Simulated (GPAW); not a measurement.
# Core-hole calculation of the Se K edge in zinc-blende (ZnSe)₁₋ₓ(CdSe)ₓ at x = 0

What does the Se K edge look like in zinc-blende (ZnSe)₁₋ₓ(CdSe)ₓ at x = 0?

Method: X-ray absorption from dipole matrix elements to empty bands, plane-wave PAW LDA, in GPAW 26.7.0.

Report form: the programs' logs are mostly left out.

### Step 1. Set-up

It takes space group F-43m (No. 216, cubic). The conventional cell has a = 5.668 Å, b = 5.668 Å, c = 5.668 Å, α = 90.00°, β = 90.00°, γ = 90.00°. Nearest to Zn lie 4 Se at 2.45 Å. Se has 4 Zn at 2.45 Å nearest. 16-atom zinc-blende cell, 0 of 8 Zn sites taken by Cd at random, lattice constants typed for the ends and interpolated (Vegard). Farther neighbours and most contacts between anions are not listed.

Coordinates:

```xyz
16
Lattice="0.0000 5.6680 5.6680 5.6680 0.0000 5.6680 5.6680 5.6680 0.0000" Properties=species:S:1:pos:R:3 pbc="T T T"
Zn    0.0000    0.0000    0.0000
Se    1.4170    1.4170    1.4170
Zn    2.8340    2.8340    0.0000
Se    4.2510    4.2510    1.4170
Zn    2.8340    0.0000    2.8340
Se    4.2510    1.4170    4.2510
Zn    5.6680    2.8340    2.8340
Se    7.0850    4.2510    4.2510
Zn    0.0000    2.8340    2.8340
Se    1.4170    4.2510    4.2510
Zn    2.8340    5.6680    2.8340
Se    4.2510    7.0850    4.2510
Zn    8.5020    8.5020    5.6680
Se    4.2510    4.2510    7.0850
Zn    5.6680    5.6680    5.6680
Se    7.0850    7.0850    7.0850
```

### Step 2. The field without a hole

A plain self-consistent run shows whether there is a gap, which decides the set-up of the core-hole run.

Input file scf.py:

```python
import numpy as np
from ase import Atoms
from ase.parallel import parprint, paropen
from gpaw import GPAW, PW, FermiDirac, Mixer, MixerDif, setup_paths
from gpaw.test import gen
setup_paths.insert(0, '.')
gen('Se', name='nch1s', xcname='LDA', corehole=(1, 0, 0), write_xml=True)
from gpaw.mpi import world
world.barrier()

atoms = Atoms('ZnSeZnSeZnSeZnSeZnSeZnSeZnSeZnSe',
    cell=[[0, 5.668, 5.668],
     [5.668, 0, 5.668],
     [5.668, 5.668, 0]],
    scaled_positions=[[0, 0, 0],
     [0.125, 0.125, 0.125],
     [0, 0, 0.5],
     [0.125, 0.125, 0.625],
     [0, 0.5, 0],
     [0.125, 0.625, 0.125],
     [0, 0.5, 0.5],
     [0.125, 0.625, 0.625],
     [0.5, 0, 0],
     [0.625, 0.125, 0.125],
     [0.5, 0, 0.5],
     [0.625, 0.125, 0.625],
     [0.5, 0.5, 1],
     [0.625, 0.625, 0.125],
     [0.5, 0.5, 0.5],
     [0.625, 0.625, 0.625]],
    pbc=True)
atoms.calc = calc = GPAW(legacy_gpaw=True, mode=PW(400, force_complex_dtype=True), xc='LDA', setups={1: 'nch1s'},
    kpts={'size': (4, 4, 4), 'gamma': True}, occupations=FermiDirac(0.05),
    charge=0, mixer=Mixer(0.1, 5, 50), maxiter=150,
    convergence={'density': 0.0001, 'eigenstates': 1e-6}, txt='scf.txt')
energy = atoms.get_potential_energy() + calc.get_reference_energy()
ef = calc.get_fermi_level()
out = dict(energy=energy, fermi=ef, forces=atoms.get_forces().tolist())
parprint(f'all-electron energy {energy:.4f} eV, Fermi level {ef:.4f} eV')
ev = np.array([[calc.get_eigenvalues(k, s) for k in range(len(calc.get_ibz_k_points()))] for s in range(calc.get_number_of_spins())])
out['homo'], out['lumo'], out['counts'] = ev[ev < ef].max(), ev[ev > ef].min(), sorted(set((ev < ef).sum((0, 2)).tolist()))
out['filled'] = (ev[:, 0] < ef).sum(1).tolist()
import json
with paropen('out.json', 'w') as f:
    json.dump(out, f)
```

Started as:

```sh
$ OMP_NUM_THREADS=1 mpirun -n 4 gpaw python scf.py
```

Elapsed: 57 s, on 4 MPI ranks of Intel Xeon 6975P-C (Granite Rapids), shared host; peak memory 0.37 GiB.

The mesh shows a gap of 1.04 eV. The excited electron is kept all the same, so that all members of the series, with or without a gap, are treated alike.

### Step 3. Cell without a hole, the energy reference

The photon energy needs a difference of total energies, so the cell and mesh of the coming hole run are first run without a hole.

Edit scf.py of step 2 so:

```diff
@@ -26,3 +26,3 @@
      [0.625, 0.125, 0.625],
-     [0.5, 0.5, 1],
+     [0.5, 0.5, 0],
      [0.625, 0.625, 0.125],
@@ -32,3 +32,3 @@
 atoms.calc = calc = GPAW(legacy_gpaw=True, mode=PW(400, force_complex_dtype=True), xc='LDA', setups={1: 'nch1s'},
-    kpts={'size': (4, 4, 4), 'gamma': True}, occupations=FermiDirac(0.05),
+    kpts={'size': (3, 3, 3), 'gamma': True}, occupations=FermiDirac(0.02),
     charge=0, mixer=Mixer(0.1, 5, 50), maxiter=150,
```

It took 33 s on 4 MPI ranks; peak memory 0.28 GiB.

Reference energy: -918499.696 eV with the cores included.

### Step 4. Spectrum with XCH, Se atom 2

The holes are 8.0 Å apart. In GPAW the data set carries the hole's charge, so charge=0 means a charged cell and charge=-1 a neutral one. The excited electron is kept in the cell, where it fills the lowest empty states and screens the hole. After the field has converged, empty bands are computed with the density fixed and the dipole matrix elements are summed.

The absorber has 4 Zn at 2.45 Å (tetrahedral).

Input file xas.py:

```python
import numpy as np
from ase import Atoms
from ase.parallel import parprint, paropen
from gpaw import GPAW, PW, FermiDirac, Mixer, MixerDif, setup_paths
from gpaw.test import gen
setup_paths.insert(0, '.')
gen('Se', name='fch1s', xcname='LDA', corehole=(1, 0, 1), write_xml=True)
from gpaw.mpi import world
world.barrier()

atoms = Atoms('ZnSeZnSeZnSeZnSeZnSeZnSeZnSeZnSe',
    cell=[[0, 5.668, 5.668],
     [5.668, 0, 5.668],
     [5.668, 5.668, 0]],
    scaled_positions=[[0, 0, 0],
     [0.125, 0.125, 0.125],
     [0, 0, 0.5],
     [0.125, 0.125, 0.625],
     [0, 0.5, 0],
     [0.125, 0.625, 0.125],
     [0, 0.5, 0.5],
     [0.125, 0.625, 0.625],
     [0.5, 0, 0],
     [0.625, 0.125, 0.125],
     [0.5, 0, 0.5],
     [0.625, 0.125, 0.625],
     [0.5, 0.5, 0],
     [0.625, 0.625, 0.125],
     [0.5, 0.5, 0.5],
     [0.625, 0.625, 0.625]],
    pbc=True)
atoms.calc = calc = GPAW(legacy_gpaw=True, mode=PW(400, force_complex_dtype=True), xc='LDA', setups={1: 'fch1s'},
    kpts={'size': (3, 3, 3), 'gamma': True}, occupations=FermiDirac(0.04),
    charge=-1, mixer=Mixer(0.1, 5, 50), maxiter=150,
    convergence={'density': 0.0001, 'eigenstates': 1e-6}, txt='scf.txt')
energy = atoms.get_potential_energy() + calc.get_reference_energy()
ef = calc.get_fermi_level()
out = dict(energy=energy, fermi=ef, forces=atoms.get_forces().tolist())
parprint(f'all-electron energy {energy:.4f} eV, Fermi level {ef:.4f} eV')
ev = np.array([[calc.get_eigenvalues(k, s) for k in range(len(calc.get_ibz_k_points()))] for s in range(calc.get_number_of_spins())])
out['homo'], out['lumo'], out['counts'] = ev[ev < ef].max(), ev[ev > ef].min(), sorted(set((ev < ef).sum((0, 2)).tolist()))
out['filled'] = (ev[:, 0] < ef).sum(1).tolist()

from ase.units import Ha
from gpaw.xas import dipole_matrix_elements
nb = int(calc.get_number_of_electrons() / 2) + 186
top, nb = nb, nb + 8 + nb // 12
nscf = calc.fixed_density(kpts={'size': (4, 4, 4), 'gamma': True}, nbands=nb,
    convergence={'bands': top, 'eigenstates': 5e-3}, maxiter=60, txt='nscf.txt')
cell = atoms.cell.array
ops = [cell.T @ U.T @ np.linalg.inv(cell.T) for U in nscf.wfs.kd.symmetry.op_scc]
filled = [72]  # bands filled in the ground state, by spin
E = np.arange(-6, 30, 0.1)
fwhm = np.interp(E, [4, 25], [2.33, 3.5])
Y, X, zero, highest = 0, 0, 1e9, 1e9
for spin in range(nscf.get_number_of_spins()):
    wfs = nscf.wfs
    mine = wfs.bd.get_slice()  # this rank's bands
    A = dipole_matrix_elements(wfs.setups[1])
    eps = np.zeros((wfs.kd.nibzkpts, nb))
    d = np.zeros((3, A.shape[1], wfs.kd.nibzkpts, nb), complex)
    for kpt in wfs.kpt_u:
        if kpt.s == spin and 1 in kpt.P_ani:
            eps[kpt.k, mine] = kpt.eps_n * Ha
            d[:, :, kpt.k, mine] = (kpt.weight * wfs.nspins / 2) ** 0.5 * np.inner(A, kpt.P_ani[1])
    world.sum(eps)
    world.sum(d)
    T = np.einsum('amkn,bmkn->abkn', d, d.conj()).real
    T = sum(np.einsum('ai,ijkn,bj->abkn', R, T, R) for R in ops) / len(ops)
    empty = np.ones_like(eps, bool) & (np.arange(nb) >= filled[spin])
    zero, highest = min(zero, eps[empty].min()), min(highest, eps[:, top - 1].min())
    lines = [(eps, T, empty)] if spin == 0 else lines + [(eps, T, empty)]
for eps, T, empty in lines:
    f = np.einsum('aakn->akn', T).reshape(3, -1)
    x = eps.ravel() - zero
    w = np.interp(x, E, fwhm) / 2.35482
    g = np.exp(-0.5 * ((E[:, None] - x) / w) ** 2) / (w * (2 * np.pi) ** 0.5)
    Y = Y + (f * empty.ravel()) @ g.T
    X = X + (f * ~empty.ravel()) @ g.T
out.update(E=E.round(2).tolist(), xas=Y.tolist(), xes=X.tolist(), zero=zero, valid=highest - zero, nk=len(eps), nb=nb)
for i in range(0, len(E), 10):
    parprint(f'{E[i]:7.2f}', *(f'{v:10.3e}' for v in Y[:, i]))
import json
with paropen('out.json', 'w') as f:
    json.dump(out, f)
```

Started as:

```sh
$ OMP_NUM_THREADS=1 mpirun -n 4 gpaw python xas.py
```

The job ended after 2.9 min (4 MPI ranks; peak memory 0.57 GiB; 12 min of CPU time).

The Se K spectrum, Se atom 2, excited-electron core hole (neutral cell) (energy from the bottom of the conduction band, which holds the excited electron; intensity scaled to a mean of 1 over the first 20 eV):

| E (eV) | intensity |
| --- | --- |
| -2.0 | 0.00 |
| -1.5 | 0.00 |
| -1.0 | 0.01 |
| -0.5 | 0.04 |
| 0.0 | 0.11 |
| 0.5 | 0.26 |
| 1.0 | 0.48 |
| 1.5 | 0.76 |
| 2.0 | 1.04 |
| 2.5 | 1.25 |
| 3.0 | 1.37 |
| 3.5 | 1.41 |
| 4.0 | 1.42 |
| 4.5 | 1.43 |
| 5.0 | 1.43 |
| 5.5 | 1.44 |
| 6.0 | 1.47 |
| 6.5 | 1.51 |
| 7.0 | 1.51 |
| 7.5 | 1.45 |
| 8.0 | 1.35 |
| 8.5 | 1.23 |
| 9.0 | 1.10 |
| 9.5 | 0.96 |
| 10.0 | 0.81 |
| 10.5 | 0.68 |
| 11.0 | 0.59 |
| 11.5 | 0.57 |
| 12.0 | 0.60 |
| 12.5 | 0.66 |
| 13.0 | 0.75 |
| 13.5 | 0.83 |
| 14.0 | 0.89 |
| 14.5 | 0.93 |
| 15.0 | 0.95 |
| 15.5 | 0.95 |
| 16.0 | 0.94 |
| 16.5 | 0.94 |
| 17.0 | 0.93 |
| 17.5 | 0.93 |
| 18.0 | 0.92 |
| 18.5 | 0.90 |
| 19.0 | 0.86 |
| 19.5 | 0.83 |
| 20.0 | 0.80 |
| 20.5 | 0.81 |
| 21.0 | 0.83 |
| 21.5 | 0.87 |
| 22.0 | 0.90 |
| 22.5 | 0.91 |
| 23.0 | 0.91 |
| 23.5 | 0.90 |
| 24.0 | 0.89 |
| 24.5 | 0.90 |
| 25.0 | 0.92 |
| 25.5 | 0.95 |
| 26.0 | 0.99 |
| 26.5 | 1.01 |
| 27.0 | 1.02 |
| 27.5 | 0.98 |
| 28.0 | 0.92 |
| 28.5 | 0.86 |
| 29.0 | 0.79 |

Main maxima below 28 eV (height): 6.8 eV (1.52), 15.2 eV (0.95), 22.8 eV (0.92) and 26.8 eV (1.02). A K edge sees empty p states on the absorber.

The energy difference (zero at 12672 eV) isn't read as a photon energy: for so heavy an absorber the terms left out (the hole's spin, the functional's error) amount to tens of eV or more.

### Step 5. Cell without a hole, the energy reference

The absorbing element, whose data set is made anew, changes for the next run, so it gets a reference energy of its own.

Edit scf.py of step 3 so:

```diff
@@ -6,3 +6,3 @@
 setup_paths.insert(0, '.')
-gen('Se', name='nch1s', xcname='LDA', corehole=(1, 0, 0), write_xml=True)
+gen('Zn', name='nch1s', xcname='LDA', corehole=(1, 0, 0), write_xml=True)
 from gpaw.mpi import world
@@ -31,3 +31,3 @@
     pbc=True)
-atoms.calc = calc = GPAW(legacy_gpaw=True, mode=PW(400, force_complex_dtype=True), xc='LDA', setups={1: 'nch1s'},
+atoms.calc = calc = GPAW(legacy_gpaw=True, mode=PW(400, force_complex_dtype=True), xc='LDA', setups={0: 'nch1s'},
     kpts={'size': (3, 3, 3), 'gamma': True}, occupations=FermiDirac(0.02),
```

Started as:

```sh
$ OMP_NUM_THREADS=1 mpirun -n 4 gpaw python scf.py
```

The job ended after 27 s (4 MPI ranks; peak memory 0.35 GiB).

Reference energy: -918499.696 eV with the cores included.

### Step 6. Spectrum with XCH, Zn atom 1

The holes are 8.0 Å apart. The excited electron is kept in the cell, where it fills the lowest empty states and screens the hole. After the field has converged, empty bands are computed with the density fixed and the dipole matrix elements are summed.

The absorber has 4 Se at 2.45 Å (tetrahedral).

Edit xas.py of step 4 so:

```diff
@@ -6,3 +6,3 @@
 setup_paths.insert(0, '.')
-gen('Se', name='fch1s', xcname='LDA', corehole=(1, 0, 1), write_xml=True)
+gen('Zn', name='fch1s', xcname='LDA', corehole=(1, 0, 1), write_xml=True)
 from gpaw.mpi import world
@@ -31,3 +31,3 @@
     pbc=True)
-atoms.calc = calc = GPAW(legacy_gpaw=True, mode=PW(400, force_complex_dtype=True), xc='LDA', setups={1: 'fch1s'},
+atoms.calc = calc = GPAW(legacy_gpaw=True, mode=PW(400, force_complex_dtype=True), xc='LDA', setups={0: 'fch1s'},
     kpts={'size': (3, 3, 3), 'gamma': True}, occupations=FermiDirac(0.04),
@@ -53,3 +53,3 @@
 E = np.arange(-6, 30, 0.1)
-fwhm = np.interp(E, [4, 25], [2.33, 3.5])
+fwhm = np.interp(E, [4, 25], [1.67, 3.5])
 Y, X, zero, highest = 0, 0, 1e9, 1e9
@@ -58,3 +58,3 @@
     mine = wfs.bd.get_slice()  # this rank's bands
-    A = dipole_matrix_elements(wfs.setups[1])
+    A = dipole_matrix_elements(wfs.setups[0])
     eps = np.zeros((wfs.kd.nibzkpts, nb))
@@ -62,5 +62,5 @@
     for kpt in wfs.kpt_u:
-        if kpt.s == spin and 1 in kpt.P_ani:
+        if kpt.s == spin and 0 in kpt.P_ani:
             eps[kpt.k, mine] = kpt.eps_n * Ha
-            d[:, :, kpt.k, mine] = (kpt.weight * wfs.nspins / 2) ** 0.5 * np.inner(A, kpt.P_ani[1])
+            d[:, :, kpt.k, mine] = (kpt.weight * wfs.nspins / 2) ** 0.5 * np.inner(A, kpt.P_ani[0])
     world.sum(eps)
```

Started as:

```sh
$ OMP_NUM_THREADS=1 mpirun -n 4 gpaw python xas.py
```

The job ended after 1.7 min (4 MPI ranks; peak memory 0.54 GiB; 6.9 min of CPU time).

The Zn K spectrum, Zn atom 1, excited-electron core hole (neutral cell) (energy from the bottom of the conduction band, which holds the excited electron; intensity scaled to a mean of 1 over the first 20 eV):

| E (eV) | intensity |
| --- | --- |
| -2.0 | 0.00 |
| -1.0 | 0.00 |
| 0.0 | 0.02 |
| 1.0 | 0.15 |
| 2.0 | 0.57 |
| 3.0 | 1.06 |
| 4.0 | 1.48 |
| 5.0 | 2.07 |
| 6.0 | 1.64 |
| 7.0 | 1.02 |
| 8.0 | 0.98 |
| 9.0 | 1.02 |
| 10.0 | 0.89 |
| 11.0 | 0.94 |
| 12.0 | 1.20 |
| 13.0 | 1.28 |
| 14.0 | 1.11 |
| 15.0 | 0.90 |
| 16.0 | 0.76 |
| 17.0 | 0.76 |
| 18.0 | 0.83 |
| 19.0 | 0.82 |
| 20.0 | 0.74 |
| 21.0 | 0.73 |
| 22.0 | 0.80 |
| 23.0 | 0.83 |
| 24.0 | 0.83 |
| 25.0 | 0.84 |
| 26.0 | 0.87 |
| 27.0 | 0.89 |
| 28.0 | 0.89 |
| 29.0 | 0.89 |

Main maxima below 28 eV (height): 5.2 eV (2.08), 8.8 eV (1.03), 12.8 eV (1.29) and 18.4 eV (0.85). 

The total-energy difference is 9673.07 eV. One term is added: -30.82 eV, since the hole is spin-paired here and a spin-polarised one costs that much less in the free atom (computed apart). The photon energy is then 9642.25 eV. The tabulated edge of the element is 9659 eV. The functional leaves an error in such absolute values: in the free atom LDA prices this hole 19.1 eV below PBE (computed apart), and PBE is itself good to a few eV.

### Step 7. Summary of results

```json
{
  "absorber and edge": "Se K, atom 2 of the ground-state input (counted from 1)",
  "surroundings": "4 Zn at 2.45 Å (tetrahedral)",
  "highest intensity below 24 eV": "6.8 eV above the zero, height 1.52"
}
```

In words: The Se K edge of atom 2, with 4 Zn at 2.45 Å (tetrahedral), has its highest intensity of the first 24 eV at 6.8 eV above the zero, 1.5 times the mean level of the first 20 eV (Gaussian full width 2.33 eV up to 4 eV, rising linearly to 3.5 eV at 25 eV). The script folds with a Gaussian, whereas the core hole's own line is a Lorentzian, so the onset is too steep and the first peak too high. Lifetime broadening is put in by hand, and intensities beyond about 20 eV depend on it and on the partial waves.

[Logs are printed without paths, hosts, clocks, repeated set-up lines and the standing remarks that a program may print on its own settings, such as how far it seeks lower states.]

[Hosts, paths, dates, database ids (printed as entryN), source tags and the programs' standing remarks are cut or masked in the printed files.]

[Lists of maxima count a maximum above −3 eV only where it reaches 4 % of the highest in the window and stands out from its surroundings by 2 % of it (1.5 % where it reaches 55 %); shoulders and weaker maxima are passed over, and of the rest the first, up to two pre-edge ones and the few strongest are named.]
